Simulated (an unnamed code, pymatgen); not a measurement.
## Powder patterns of BaBe₃C with pymatgen

Aim: the powder lines of BaBe3C, from the structure by a short script. A made-up structure: cell and coordinates come from a PBE relaxation of a made-up starting structure.

Library: pymatgen 2026.9.24; kinematic powder X-ray diffraction, neutral independent atoms without anomalous dispersion, Lorentz-polarisation factor of an unpolarised beam without monochromator.

## Run 1: Cu Kα1 X-rays, λ = 1.54056 Å

File sample.cif:

```cif
data_sample
_cell_length_a 4.04696
_cell_length_b 4.04696
_cell_length_c 4.04696
_cell_angle_alpha 90.0000
_cell_angle_beta 90.0000
_cell_angle_gamma 90.0000
_space_group_name_H-M_alt 'Pm-3m'
_space_group_IT_number 221
loop_
_space_group_symop_operation_xyz
  'x,y,z'
  '-x,-y,-z'
  '-y,x,z'
  'y,-x,-z'
  '-x,-y,z'
  'x,y,-z'
  'y,-x,z'
  '-y,x,-z'
  'x,-y,-z'
  '-x,y,z'
  '-y,-x,-z'
  'y,x,z'
  '-x,y,-z'
  'x,-y,z'
  'y,x,-z'
  '-y,-x,z'
  'z,x,y'
  '-z,-x,-y'
  'z,-y,x'
  '-z,y,-x'
  'z,-x,-y'
  '-z,x,y'
  'z,y,-x'
  '-z,-y,x'
  '-z,x,-y'
  'z,-x,y'
  '-z,-y,-x'
  'z,y,x'
  '-z,-x,y'
  'z,x,-y'
  '-z,y,x'
  'z,-y,-x'
  'y,z,x'
  '-y,-z,-x'
  'x,z,-y'
  '-x,-z,y'
  '-y,z,-x'
  'y,-z,x'
  '-x,z,y'
  'x,-z,-y'
  '-y,-z,x'
  'y,z,-x'
  '-x,-z,-y'
  'x,z,y'
  'y,-z,-x'
  '-y,z,x'
  'x,-z,y'
  '-x,z,-y'
loop_
_atom_site_label
_atom_site_type_symbol
_atom_site_fract_x
_atom_site_fract_y
_atom_site_fract_z
_atom_site_occupancy
  Ba1 Ba 0.000000 0.000000 0.000000 1
  C1 C 0.500000 0.500000 0.500000 1
  Be1 Be 0.500000 0.500000 0.000000 1
```

Contents of run.py:

```python
from pymatgen.analysis.diffraction.xrd import XRDCalculator
from pymatgen.core import Structure

s = Structure.from_file("sample.cif")
print(s.composition.formula, "|", len(s), "sites | density %.3f g/cm^3" % s.density)
calc = XRDCalculator(wavelength="CuKa1")
pat = calc.get_pattern(s, two_theta_range=(5, 150))
rows = sorted(zip(pat.y, pat.x, pat.d_hkls, pat.hkls), key=lambda r: -r[0])[:25]
print("the strongest lines\n     I   2theta       d  hkl")
for i, tt, d, hkls in rows:
    print("%6.1f %8.3f %7.4f  " % (i, tt, d) + " ".join("(" + " ".join(map(str, h["hkl"])) + ")x%d" % h["multiplicity"] for h in hkls))
```

```console
$ python run.py
```

```text
Ba1 Be3 C1 | 5 sites | density 4.419 g/cm^3
the strongest lines
     I   2theta       d  hkl
 100.0   31.230  2.8616  (1 1 0)x12
  81.4   21.945  4.0470  (1 0 0)x6
  39.2   38.498  2.3365  (1 1 1)x8
  37.8   50.378  1.8099  (2 1 0)x24
  37.2   55.579  1.6522  (2 1 1)x24
  24.6   44.750  2.0235  (2 0 0)x6
  19.8   90.824  1.0816  (3 2 1)x48
  18.5   69.641  1.3490  (3 0 0)x6 (2 2 1)x24
  16.6  137.640  0.8261  (4 2 2)x24
  15.9   74.011  1.2798  (3 1 0)x24
  15.8   65.143  1.4308  (2 2 0)x12
  15.6   78.288  1.2202  (3 1 1)x24
  14.4  121.437  0.8831  (4 2 1)x48
  13.8  144.231  0.8094  (4 3 0)x24 (5 0 0)x6
  13.5  103.399  0.9815  (4 1 0)x24 (3 2 2)x24
  12.7  107.710  0.9539  (3 3 0)x12 (4 1 1)x24
  12.2  116.686  0.9049  (4 2 0)x24
   9.8  126.442  0.8628  (3 3 2)x24
   9.7  112.126  0.9284  (3 3 1)x24
   8.5   86.670  1.1224  (3 2 0)x24
   5.6   82.499  1.1683  (2 2 2)x8
   3.1   99.165  1.0117  (4 0 0)x6
```

It took 1.4 s on 4 threads of Arm Neoverse V1, with other jobs on the host, peak memory 0.18 GiB.

22 lines are printed; the strongest is 110 at 31.23° (d = 2.862 Å).

## Run 2: Cu Kα1 X-rays, λ = 1.54056 Å

Changes to run.py:

```diff
@@ -6 +6 @@
-calc = XRDCalculator(wavelength="CuKa1")
+calc = XRDCalculator(wavelength="CuKa1", debye_waller_factors={"Ba": 0.69, "C": 1.12, "Be": 1.0})
```

```console
$ python run.py
```

```text
Ba1 Be3 C1 | 5 sites | density 4.419 g/cm^3
the strongest lines
     I   2theta       d  hkl
 100.0   31.230  2.8616  (1 1 0)x12
  83.4   21.945  4.0470  (1 0 0)x6
  38.4   38.498  2.3365  (1 1 1)x8
  35.8   50.378  1.8099  (2 1 0)x24
  34.1   55.579  1.6522  (2 1 1)x24
  23.5   44.750  2.0235  (2 0 0)x6
  16.2   69.641  1.3490  (3 0 0)x6 (2 2 1)x24
  15.4   90.824  1.0816  (3 2 1)x48
  13.8   65.143  1.4308  (2 2 0)x12
  13.4   74.011  1.2798  (3 1 0)x24
  12.8   78.288  1.2202  (3 1 1)x24
  10.1  103.399  0.9815  (4 1 0)x24 (3 2 2)x24
  10.0  137.640  0.8261  (4 2 2)x24
   9.9  121.437  0.8831  (4 2 1)x48
   9.1  107.710  0.9539  (3 3 0)x12 (4 1 1)x24
   8.8  144.231  0.8094  (4 3 0)x24 (5 0 0)x6
   8.1  116.686  0.9049  (4 2 0)x24
   6.9   86.670  1.1224  (3 2 0)x24
   6.7  112.126  0.9284  (3 3 1)x24
   6.4  126.442  0.8628  (3 3 2)x24
   4.4   82.499  1.1683  (2 2 2)x8
   2.2   99.165  1.0117  (4 0 0)x6
```

Run time: 1.4 s on 4 threads of Arm Neoverse V1, with other jobs on the host, peak memory 0.18 GiB.

22 lines are printed; the strongest is 110 at 31.23° (d = 2.862 Å).

## Run 3: Cu Kα1 X-rays, λ = 1.54056 Å

Changes to run.py:

```diff
@@ -6 +6 @@
-calc = XRDCalculator(wavelength="CuKa1", debye_waller_factors={"Ba": 0.69, "C": 1.12, "Be": 1.0})
+calc = XRDCalculator(wavelength="CuKa1", debye_waller_factors={"Ba": 1.38, "C": 2.24, "Be": 2.0})
```

```console
$ python run.py
```

```text
Ba1 Be3 C1 | 5 sites | density 4.419 g/cm^3
the strongest lines
     I   2theta       d  hkl
 100.0   31.230  2.8616  (1 1 0)x12
  85.5   21.945  4.0470  (1 0 0)x6
  37.6   38.498  2.3365  (1 1 1)x8
  33.9   50.378  1.8099  (2 1 0)x24
  31.4   55.579  1.6522  (2 1 1)x24
  22.4   44.750  2.0235  (2 0 0)x6
  14.1   69.641  1.3490  (3 0 0)x6 (2 2 1)x24
  12.0   65.143  1.4308  (2 2 0)x12
  11.9   90.824  1.0816  (3 2 1)x48
  11.3   74.011  1.2798  (3 1 0)x24
  10.6   78.288  1.2202  (3 1 1)x24
   7.5  103.399  0.9815  (4 1 0)x24 (3 2 2)x24
   6.8  121.437  0.8831  (4 2 1)x48
   6.4  107.710  0.9539  (3 3 0)x12 (4 1 1)x24
   6.1  137.640  0.8261  (4 2 2)x24
   5.6  144.231  0.8094  (4 3 0)x24 (5 0 0)x6
   5.6   86.670  1.1224  (3 2 0)x24
   5.4  116.686  0.9049  (4 2 0)x24
   4.7  112.126  0.9284  (3 3 1)x24
   4.2  126.442  0.8628  (3 3 2)x24
   3.5   82.499  1.1683  (2 2 2)x8
   1.6   99.165  1.0117  (4 0 0)x6
```

Run time: 1.4 s on 4 threads of Arm Neoverse V1 (shared host), peak memory 0.18 GiB.

22 lines are printed; the strongest is 110 at 31.23° (d = 2.862 Å).

## Run 4: Cu Kα1 X-rays, λ = 1.54056 Å

Changes to run.py:

```diff
@@ -6 +6 @@
-calc = XRDCalculator(wavelength="CuKa1", debye_waller_factors={"Ba": 1.38, "C": 2.24, "Be": 2.0})
+calc = XRDCalculator(wavelength="CuKa1", debye_waller_factors={"Ba": 2.76, "C": 4.48, "Be": 4.0})
```

```console
$ python run.py
```

```text
Ba1 Be3 C1 | 5 sites | density 4.419 g/cm^3
the strongest lines
     I   2theta       d  hkl
 100.0   31.230  2.8616  (1 1 0)x12
  89.8   21.945  4.0470  (1 0 0)x6
  36.1   38.498  2.3365  (1 1 1)x8
  30.3   50.378  1.8099  (2 1 0)x24
  26.4   55.579  1.6522  (2 1 1)x24
  20.3   44.750  2.0235  (2 0 0)x6
  10.7   69.641  1.3490  (3 0 0)x6 (2 2 1)x24
   9.1   65.143  1.4308  (2 2 0)x12
   8.1   74.011  1.2798  (3 1 0)x24
   7.2   78.288  1.2202  (3 1 1)x24
   7.2   90.824  1.0816  (3 2 1)x48
   4.1  103.399  0.9815  (4 1 0)x24 (3 2 2)x24
   3.6   86.670  1.1224  (3 2 0)x24
   3.3  107.710  0.9539  (3 3 0)x12 (4 1 1)x24
   3.2  121.437  0.8831  (4 2 1)x48
   2.4  116.686  0.9049  (4 2 0)x24
   2.3  137.640  0.8261  (4 2 2)x24
   2.2   82.499  1.1683  (2 2 2)x8
   2.2  112.126  0.9284  (3 3 1)x24
   2.2  144.231  0.8094  (4 3 0)x24 (5 0 0)x6
   1.8  126.442  0.8628  (3 3 2)x24
   0.9   99.165  1.0117  (4 0 0)x6
```

It took 1.4 s on 4 threads of Arm Neoverse V1, with other jobs on the host, peak memory 0.18 GiB.

22 lines are printed; the strongest is 110 at 31.23° (d = 2.862 Å).

**Reading.** The cell of run 1 is cubic, Pm-3m. In the true structure no condition holds for general hkl: the lattice is primitive. The space group sets no further condition on zones or rows. Absences alone leave P23, Pm-3, P432, P-43m and Pm-3m; intensities must choose among them.

[Logs are printed without paths, hosts, clocks, repeated set-up lines and the standing remarks that a program may print on its own settings, such as how far it seeks lower states.]

[A formula made up here can match a known compound.]
